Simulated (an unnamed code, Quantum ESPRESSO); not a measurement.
# 1T-SiS2, layer by layer, part 7 of 8

What does each added layer of 1T-SiS2 bring in screening, and what does it do to the gap?

Quantum ESPRESSO 7.5; plane-wave DFT, RPBE, GBRV ultrasoft pseudopotentials made under PBE; geometry by the unnamed code with PAW datasets.

So far. Step 13 (Electrostatic potential, 2 layers): The slope in the vacuum is 0.100 eV/Å for an applied 0.10 V/Å, as it should be. Step 14 (Band structure, 2 layers: no field): Along this path the valence top lies between Γ and M and the conduction bottom at M.

### Step 20. Potential by pp.x, 3 layers

File n3.f1.pot.in:

```
&inputpp
  prefix = 'n3.f1'
  outdir = './out'
  filplot = 'n3.f1.pot.dat'
  plot_num = 11
/
```

Launch:

```
$ OMP_NUM_THREADS=1 mpirun -n 4 pp.x -in n3.f1.pot.in > n3.f1.pot.out
```

This step gave:

| Item | Value |
| --- | --- |
| slope of the potential above | 0.1000 eV/Å |
| upper vacuum line continued to the top atoms, over the valence top | 6.249 eV |
| slope of the potential below | 0.09996 eV/Å |
| lower vacuum line continued to the bottom atoms, over the valence top | 6.210 eV |

The slope in the vacuum is 0.100 eV/Å for an applied 0.10 V/Å, as it should be.

### Step 21. Band structure, 3 layers: no field

File n3.f0.bands.in:

```
&control
  prefix = 'n3.f0.bands'
  outdir = './out'
  pseudo_dir = './pseudo'
  calculation = 'bands'
  tefield = .true.
  dipfield = .true.
/
&system
  ibrav = 0
  nat = 9
  ntyp = 2
  ecutwfc = 40
  ecutrho = 200
  input_dft = 'rpbe'
  occupations = 'smearing'
  smearing = 'fd'
  degauss = 0.004
  edir = 3
  emaxpos = 0.97
  eopreg = 0.04
  eamp = 0.0
  nbnd = 28
/
&electrons
  conv_thr = 1e-07
  mixing_beta = 0.4
  electron_maxstep = 120
  mixing_mode = 'local-TF'
/
ATOMIC_SPECIES
  S   32.0600  s_pbe_v1.4.uspp.F.UPF
  Si  28.0850  si_pbe_v1.uspp.F.UPF
CELL_PARAMETERS angstrom
  3.26947207977133 -0.00000000000000 0.00000000000000
  -1.63473603988567 2.83144587804592 -0.00000000000000
  0.00000000000000 -0.00000000000000 28.96656314600000
ATOMIC_POSITIONS crystal
  S   0.666666666667 0.333333333333 0.255333659972
  Si  -0.000000000000 -0.000000000000 0.301088355796
  S   0.333333333333 0.666666666667 0.346770447002
  S   0.666666666667 0.333333333333 0.454335280470
  Si  0.000000000000 0.000000000000 0.500006028480
  S   0.333333333333 0.666666666667 0.545676820956
  S   0.666666666667 0.333333333333 0.653223404258
  Si  0.000000000000 0.000000000000 0.698905643842
  S   0.333333333333 0.666666666667 0.744660359223
K_POINTS crystal_b
4
  0.0000000000 0.0000000000 0.0000000000 12
  0.5000000000 0.0000000000 0.0000000000 12
  0.3333333333 0.3333333333 0.0000000000 12
  0.0000000000 0.0000000000 0.0000000000 1
```

Launch:

```
$ cp -r out/n3.f0.save out/n3.f0.bands.save
$ cp out/n3.f0.xml out/n3.f0.bands.xml
$ OMP_NUM_THREADS=1 mpirun -n 4 pw.x -nk 4 -in n3.f0.bands.in > n3.f0.bands.out
```

Log:

```text
[banner, memory and clock lines left out]
Program PWSCF v.7.5 starts

          URL

     Presently no symmetry can be used with electric field

     IMPORTANT: XC functional enforced from input :
     Exchange-correlation= RPBE
                           (   1   4  44   4   0   0   0)
     Any further DFT definition will be discarded
     Please, verify this is what you really want

     Atomic positions and unit cell read from directory:
     ./out/n3.f0.bands.save/

     G-vector sticks info

     bravais-lattice index     =            0
     lattice parameter (alat)  =       6.1784  a.u.
     unit-cell volume          =    1809.5870 (a.u.)^3
     number of atoms/cell      =            9
     number of atomic types    =            2
     number of electrons       =        48.00
     number of Kohn-Sham states=           28
     kinetic-energy cutoff     =      40.0000  Ry
     charge density cutoff     =     200.0000  Ry
     Exchange-correlation= RPBE
                           (   1   4  44   4   0   0   0)

     celldm(1)=   6.178407  celldm(2)=   0.000000  celldm(3)=   0.000000
     celldm(4)=   0.000000  celldm(5)=   0.000000  celldm(6)=   0.000000

     crystal axes: (cart. coord. in units of alat)
               a(1) = (   1.000000  -0.000000   0.000000 )
               a(2) = (  -0.500000   0.866025  -0.000000 )
               a(3) = (   0.000000  -0.000000   8.859707 )

     reciprocal axes: (cart. coord. in units 2 pi/alat)
               b(1) = (  1.000000  0.577350  0.000000 )
               b(2) = (  0.000000  1.154701  0.000000 )
               b(3) = (  0.000000  0.000000  0.112871 )

     PseudoPot. # 1 for S  read from file:
     ./pseudo/s_pbe_v1.4.uspp.F.UPF
     Pseudo is Ultrasoft + core correction, Zval =  6.0
     Generated by new atomic code, or converted to UPF format
     Using radial grid of  907 points,  6 beta functions with:
                l(1) =   0
                l(2) =   0
                l(3) =   1
                l(4) =   1
                l(5) =   2
                l(6) =   2
     Q(r) pseudized with  8 coefficients,  rinner =    1.300   1.300   1.300
                                                       1.300   1.300

     PseudoPot. # 2 for Si read from file:
     ./pseudo/si_pbe_v1.uspp.F.UPF
     Pseudo is Ultrasoft + core correction, Zval =  4.0
     Generated by new atomic code, or converted to UPF format
     Using radial grid of  899 points,  6 beta functions with:
                l(1) =   0
                l(2) =   0
                l(3) =   1
                l(4) =   1
                l(5) =   2
                l(6) =   2
     Q(r) pseudized with  8 coefficients,  rinner =    0.900   0.900   0.900
                                                       0.900   0.900

     atomic species   valence    mass     pseudopotential
     S                 6.00    32.06000     S ( 1.00)
     Si                4.00    28.08500     Si( 1.00)

     No symmetry found

   Cartesian axes

     site n.     atom                  positions (alat units)
         1        S      tau(   1) = (   0.5000000   0.2886751   2.2621813  )
         2        Si     tau(   2) = (   0.0000000   0.0000000   2.6675545  )
         3        S      tau(   3) = (  -0.0000000   0.5773503   3.0722844  )
         4        S      tau(   4) = (   0.5000000   0.2886751   4.0252773  )
         5        Si     tau(   5) = (   0.0000000   0.0000000   4.4299067  )
         6        S      tau(   6) = (  -0.0000000   0.5773503   4.8345365  )
         7        S      tau(   7) = (   0.5000000   0.2886751   5.7873677  )
         8        Si     tau(   8) = (   0.0000000   0.0000000   6.1920989  )
         9        S      tau(   9) = (  -0.0000000   0.5773503   6.5974722  )

     number of k points=    37  Fermi-Dirac smearing, width (Ry)=  0.0040
                       cart. coord. in units 2pi/alat
        k(    1) = (   0.0000000   0.0000000   0.0000000), wk =   0.0540541
        k(    2) = (   0.0416667   0.0240563   0.0000000), wk =   0.0540541
        k(    3) = (   0.0833333   0.0481125   0.0000000), wk =   0.0540541
        k(    4) = (   0.1250000   0.0721688   0.0000000), wk =   0.0540541
        k(    5) = (   0.1666667   0.0962250   0.0000000), wk =   0.0540541
        k(    6) = (   0.2083333   0.1202813   0.0000000), wk =   0.0540541
        k(    7) = (   0.2500000   0.1443376   0.0000000), wk =   0.0540541
        k(    8) = (   0.2916667   0.1683938   0.0000000), wk =   0.0540541
        k(    9) = (   0.3333333   0.1924501   0.0000000), wk =   0.0540541
        k(   10) = (   0.3750000   0.2165064   0.0000000), wk =   0.0540541
        k(   11) = (   0.4166667   0.2405626   0.0000000), wk =   0.0540541
        k(   12) = (   0.4583333   0.2646189   0.0000000), wk =   0.0540541
        k(   13) = (   0.5000000   0.2886751   0.0000000), wk =   0.0540541
        k(   14) = (   0.4861111   0.3127314   0.0000000), wk =   0.0540541
        k(   15) = (   0.4722222   0.3367877   0.0000000), wk =   0.0540541
        k(   16) = (   0.4583333   0.3608439   0.0000000), wk =   0.0540541
        k(   17) = (   0.4444444   0.3849002   0.0000000), wk =   0.0540541
        k(   18) = (   0.4305556   0.4089564   0.0000000), wk =   0.0540541
        k(   19) = (   0.4166667   0.4330127   0.0000000), wk =   0.0540541
        k(   20) = (   0.4027778   0.4570690   0.0000000), wk =   0.0540541
        k(   21) = (   0.3888889   0.4811252   0.0000000), wk =   0.0540541
        k(   22) = (   0.3750000   0.5051815   0.0000000), wk =   0.0540541
        k(   23) = (   0.3611111   0.5292377   0.0000000), wk =   0.0540541
        k(   24) = (   0.3472222   0.5532940   0.0000000), wk =   0.0540541
        k(   25) = (   0.3333333   0.5773503   0.0000000), wk =   0.0540541
        k(   26) = (   0.3055556   0.5292377   0.0000000), wk =   0.0540541
        k(   27) = (   0.2777778   0.4811252   0.0000000), wk =   0.0540541
        k(   28) = (   0.2500000   0.4330127   0.0000000), wk =   0.0540541
        k(   29) = (   0.2222222   0.3849002   0.0000000), wk =   0.0540541
        k(   30) = (   0.1944444   0.3367877   0.0000000), wk =   0.0540541
        k(   31) = (   0.1666667   0.2886751   0.0000000), wk =   0.0540541
        k(   32) = (   0.1388889   0.2405626   0.0000000), wk =   0.0540541
        k(   33) = (   0.1111111   0.1924501   0.0000000), wk =   0.0540541
        k(   34) = (   0.0833333   0.1443376   0.0000000), wk =   0.0540541
        k(   35) = (   0.0555556   0.0962250   0.0000000), wk =   0.0540541
        k(   36) = (   0.0277778   0.0481125   0.0000000), wk =   0.0540541
        k(   37) = (   0.0000000   0.0000000   0.0000000), wk =   0.0540541

[...]
-6.4934  -4.6560  -4.5379  -4.4404  -1.8000  -1.7747  -1.7503  -1.6630
    -1.3709  -1.0762   0.0407   0.1775   0.2081   0.5533   0.6233   0.6741
     2.8126   2.8209   2.8665   6.3306

          k = 0.4722 0.3368 0.0000 (  7758 PWs)   bands (ev):

   -11.2626 -11.2240 -11.2057 -10.7000 -10.6728 -10.6680  -6.6138  -6.5456
    -6.4971  -4.6312  -4.5131  -4.4155  -1.9751  -1.9562  -1.9387  -1.6633
    -1.3809  -1.1222   0.0541   0.1944   0.2592   0.4923   0.5317   0.5500
     2.9882   3.0008   3.0303   6.4703

          k = 0.4583 0.3608 0.0000 (  7764 PWs)   bands (ev):

   -11.2327 -11.1945 -11.1766 -10.6774 -10.6503 -10.6457  -6.6118  -6.5483
    -6.5049  -4.5901  -4.4719  -4.3743  -2.2317  -2.2056  -2.1847  -1.6745
    -1.4176  -1.2124   0.0636   0.1877   0.2806   0.3763   0.4292   0.4436
     3.2459   3.2596   3.2767   6.6392

          k = 0.4444 0.3849 0.0000 (  7750 PWs)   bands (ev):

   -11.1914 -11.1538 -11.1366 -10.6475 -10.6207 -10.6164  -6.6122  -6.5554
    -6.5190  -4.5327  -4.4144  -4.3167  -2.5276  -2.4867  -2.4537  -1.7036
    -1.4927  -1.3557   0.0468   0.0844   0.2125   0.2444   0.3951   0.4522
     3.5445   3.5494   3.5720   6.7470

          k = 0.4306 0.4090 0.0000 (  7754 PWs)   bands (ev):

   -11.1394 -11.1026 -11.0862 -10.6123 -10.5860 -10.5820  -6.6180  -6.5698
    -6.5422  -4.4594  -4.3410  -4.2431  -2.8272  -2.7699  -2.7226  -1.7640
    -1.6178  -1.5536  -0.1011  -0.0217   0.1690   0.1885   0.3920   0.4925
     3.8177   3.8408   3.8809   6.8326

          k = 0.4167 0.4330 0.0000 (  7732 PWs)   bands (ev):

   -11.0775 -11.0419 -11.0265 -10.5747 -10.5490 -10.5456  -6.6327  -6.5944
    -6.5771  -4.3707  -4.2521  -4.1538  -3.1069  -3.0330  -2.9706  -1.8721
    -1.7983  -1.7971  -0.2649  -0.0926   0.1567   0.1664   0.3961   0.5275
     4.0182   4.0953   4.1710   6.9951

          k = 0.4028 0.4571 0.0000 (  7726 PWs)   bands (ev):

   -11.0069 -10.9726 -10.9586 -10.5383 -10.5135 -10.5108  -6.6596  -6.6315
    -6.6244  -4.2674  -4.1483  -4.0494  -3.3495  -3.2594  -3.1819  -2.0745
    -2.0340  -2.0270  -0.3702  -0.1263   0.1447   0.1716   0.3955   0.5516
     4.1291   4.2813   4.4173   7.2497

          k = 0.3889 0.4811 0.0000 (  7722 PWs)   bands (ev):

   -10.9290 -10.8965 -10.8841 -10.5083 -10.4844 -10.4828  -6.7018  -6.6807
    -6.6804  -4.1508  -4.0308  -3.9310  -3.5428  -3.4374  -3.3457  -2.3630
    -2.2870  -2.2496  -0.4112  -0.1207   0.1224   0.1986   0.3849   0.5627
     4.1614   4.3924   4.6055   7.2922

          k = 0.3750 0.5052 0.0000 (  7722 PWs)   bands (ev):

   -10.8456 -10.8152 -10.8049 -10.4907 -10.4679 -10.4672  -6.7604  -6.7377
    -6.7355  -4.0237  -3.9021  -3.8005  -3.6794  -3.5606  -3.4570  -2.6511
    -2.5587  -2.4946  -0.3981  -0.0846   0.0853   0.2394   0.3627   0.5591
     4.1451   4.4418   4.7320   7.2161

          k = 0.3611 0.5292 0.0000 (  7714 PWs)   bands (ev):

   -10.7589 -10.7310 -10.7232 -10.4929 -10.4708 -10.4707  -6.8214  -6.7937
    -6.7863  -3.8929  -3.7695  -3.7561  -3.6632  -3.6280  -3.5157  -2.9207
    -2.8215  -2.7450  -0.3451  -0.0352   0.0388   0.2705   0.3441   0.5391
     4.1106   4.4522   4.8033   7.2004

          k = 0.3472 0.5533 0.0000 (  7726 PWs)   bands (ev):

   -10.6715 -10.6471 -10.6420 -10.5227 -10.4996 -10.4994  -6.8676  -6.8366
    -6.8255  -3.7804  -3.7801  -3.6492  -3.6441  -3.5363  -3.5259  -3.1413
    -3.0439  -2.9669  -0.2639  -0.0676   0.0694   0.2319   0.3828   0.5011
     4.0804   4.4464   4.8335   7.2438

          k = 0.3333 0.5774 0.0000 (  7722 PWs)   bands (ev):

   -10.5875 -10.5874 -10.5770 -10.5769 -10.5468 -10.5467  -6.8854  -6.8534
    -6.8412  -3.7540  -3.7540  -3.6164  -3.6163  -3.4962  -3.4962  -3.2365
    -3.1441  -3.0727  -0.1634  -0.1634   0.1532   0.1533   0.4450   0.4451
     4.0684   4.4416   4.8398   7.3373

          k = 0.3056 0.5292 0.0000 (  7714 PWs)   bands (ev):

   -10.8237 -10.7942 -10.7851 -10.4433 -10.4205 -10.4199  -6.8009  -6.7716
    -6.7623  -4.0019  -3.8802  -3.7746  -3.5835  -3.4527  -3.3443  -2.9901
    -2.8895  -2.8078  -0.4074  -0.0715   0.0853   0.2608   0.3639   0.5691
     4.1219   4.4737   4.8390   7.0638

          k = 0.2778 0.4811 0.0000 (  7716 PWs)   bands (ev):

   -11.1836 -11.1468 -11.1305 -10.3653 -10.3322 -10.3212  -6.5426  -6.5174
    -6.5125  -4.2123  -4.1058  -4.0153  -3.3139  -3.2061  -3.1302  -2.5680
    -2.4642  -2.3776  -0.6603  -0.3137   0.0581   0.3418   0.5431   0.6596
     4.2725   4.5742   4.8676   6.8172

          k = 0.2500 0.4330 0.0000 (  7714 PWs)   bands (ev):

   -11.6152 -11.5731 -11.5516 -10.3697 -10.3201 -10.2927  -6.1370  -6.1140
    -6.1113  -4.2423  -4.1528  -4.0784  -3.0015  -2.9437  -2.9386  -2.0924
    -1.9874  -1.8968  -0.8266  -0.5173  -0.1482   0.5913   0.6933   0.6974
     4.4809   4.7167   4.9249   6.6961

          k = 0.2222 0.3849 0.0000 (  7740 PWs)   bands (ev):

   -12.0693 -12.0238 -11.9991 -10.4578 -10.3906 -10.3457  -5.6296  -5.6047
    -5.6003  -4.0711  -3.9985  -3.9395  -2.8540  -2.7409  -2.7044  -1.5927
    -1.4860  -1.3887  -0.8038  -0.5869  -0.2777   0.6529   0.7953   0.8121
     4.6946   4.8567   4.9821   6.7268

          k = 0.1944 0.3368 0.0000 (  7736 PWs)   bands (ev):

   -12.5113 -12.4638 -12.4372 -10.6126 -10.5296 -10.4687  -5.0857  -5.0452
    -5.0273  -3.7126  -3.6549  -3.6068  -2.8558  -2.6335  -2.4791  -1.0967
    -0.9845  -0.8736  -0.5699  -0.4568  -0.2564   0.5669   0.8286   0.9691
     4.8720   4.9642   5.0204   6.8763

          k = 0.1667 0.2887 0.0000 (  7726 PWs)   bands (ev):

   -12.9193 -12.8705 -12.8426 -10.8058 -10.7102 -10.6365  -4.6275  -4.5273
    -4.4593  -3.1979  -3.1543  -3.1077  -2.7757  -2.5293  -2.3052  -0.6478
    -0.5134  -0.3764  -0.2055  -0.1578  -0.0628   0.4700   0.8094   1.0606
     5.0077   5.0451   5.0525   6.9637

          k = 0.1389 0.2406 0.0000 (  7724 PWs)   bands (ev):

   -13.2791 -13.2296 -13.2010 -11.0094 -10.9044 -10.8210  -4.4140  -4.1956
    -4.0127  -2.5636  -2.5426  -2.4775  -2.3925  -2.2324  -2.0454  -0.3310
    -0.1112   0.0739   0.1930   0.2148   0.2423   0.4523   0.7725   1.0931
     5.1051   5.1370   5.1454   6.9095

          k = 0.1111 0.1925 0.0000 (  7690 PWs)   bands (ev):

   -13.5821 -13.5320 -13.5030 -11.2006 -11.0888 -10.9984  -4.4251  -4.1034
    -3.7895  -1.8454  -1.8363  -1.7547  -1.7277  -1.6614  -1.5591  -0.2392
     0.1621   0.4463   0.5464   0.5693   0.5710   0.6150   0.7826   1.0864
     5.2276   5.2790   5.3130   6.7598

          k = 0.0833 0.1443 0.0000 (  7711 PWs)   bands (ev):

   -13.8223 -13.7719 -13.7427 -11.3630 -11.2465 -11.1513  -4.5192  -4.1398
    -3.7416  -1.1036  -1.0489  -0.9837  -0.9649  -0.9355  -0.8850  -0.2528
     0.2580   0.7128   0.8122   0.8360   0.8403   0.8635   0.8977   1.0685
     5.4197   5.4756   5.5196   6.5824

          k = 0.0556 0.0962 0.0000 (  7727 PWs)   bands (ev):

   -13.9962 -13.9456 -13.9162 -11.4857 -11.3661 -11.2679  -4.6157  -4.2064
    -3.7634  -0.6069  -0.2820  -0.2256  -0.2048  -0.1831  -0.1599  -0.0558
     0.2710   0.8517   0.9736   0.9936   1.0016   1.0351   1.0418   1.0730
     5.6311   5.6458   5.6478   6.4192

          k = 0.0278 0.0481 0.0000 (  7777 PWs)   bands (ev):

   -14.1014 -14.0507 -14.0212 -11.5618 -11.4405 -11.3405  -4.6820  -4.2582
    -3.7934  -0.5504   0.1279   0.4260   0.4463   0.4695   0.4721   0.4865
     0.5081   0.8848   1.0127   1.0299   1.0359   1.0644   1.0721   1.0722
     5.4726   5.6045   5.7216   6.1572

          k = 0.0000 0.0000 0.0000 (  7755 PWs)   bands (ev):

   -14.1366 -14.0858 -14.0563 -11.5876 -11.4657 -11.3651  -4.7053  -4.2770
    -3.8057  -0.5547   0.1505   0.8148   0.8148   0.8455   0.8455   0.8657
     0.8657   0.8890   0.9145   0.9145   0.9378   0.9378   0.9393   0.9393
     5.3142   5.4934   5.6800   5.9697

     XML data file, pseudopotentials, collected wavefunctions

Note: The following floating-point exceptions are signalling: IEEE_UNDERFLOW_FLAG
Note: The following floating-point exceptions are signalling: IEEE_UNDERFLOW_FLAG
Note: The following floating-point exceptions are signalling: IEEE_UNDERFLOW_FLAG
Note: The following floating-point exceptions are signalling: IEEE_UNDERFLOW_FLAG
[key lines of the parts left out:]
Dipole field          0.0000 Ry au,
```

Read from the output:

| Property | Result |
| --- | --- |
| dipole along the normal | 0 e·Å |
| valence top, on the run's zero | 1.317 eV |
| conduction bottom, on the run's zero | 2.750 eV |
| gap by band count | 1.433 eV |

(Part 7 of 8 ends here.)

[Logs are printed without paths, hosts, clocks, repeated set-up lines and the standing remarks that a program may print on its own settings, such as how far it seeks lower states.]

[Hosts, paths, dates, database ids (printed as entryN), source tags and the programs' standing remarks are cut or masked in the printed files.]

[Maps of the electrostatic potential energy from the unnamed code leave out the sawtooth potential of an applied field or a dipole correction, so their vacuum need not be flat; planar profiles and work functions include it.]
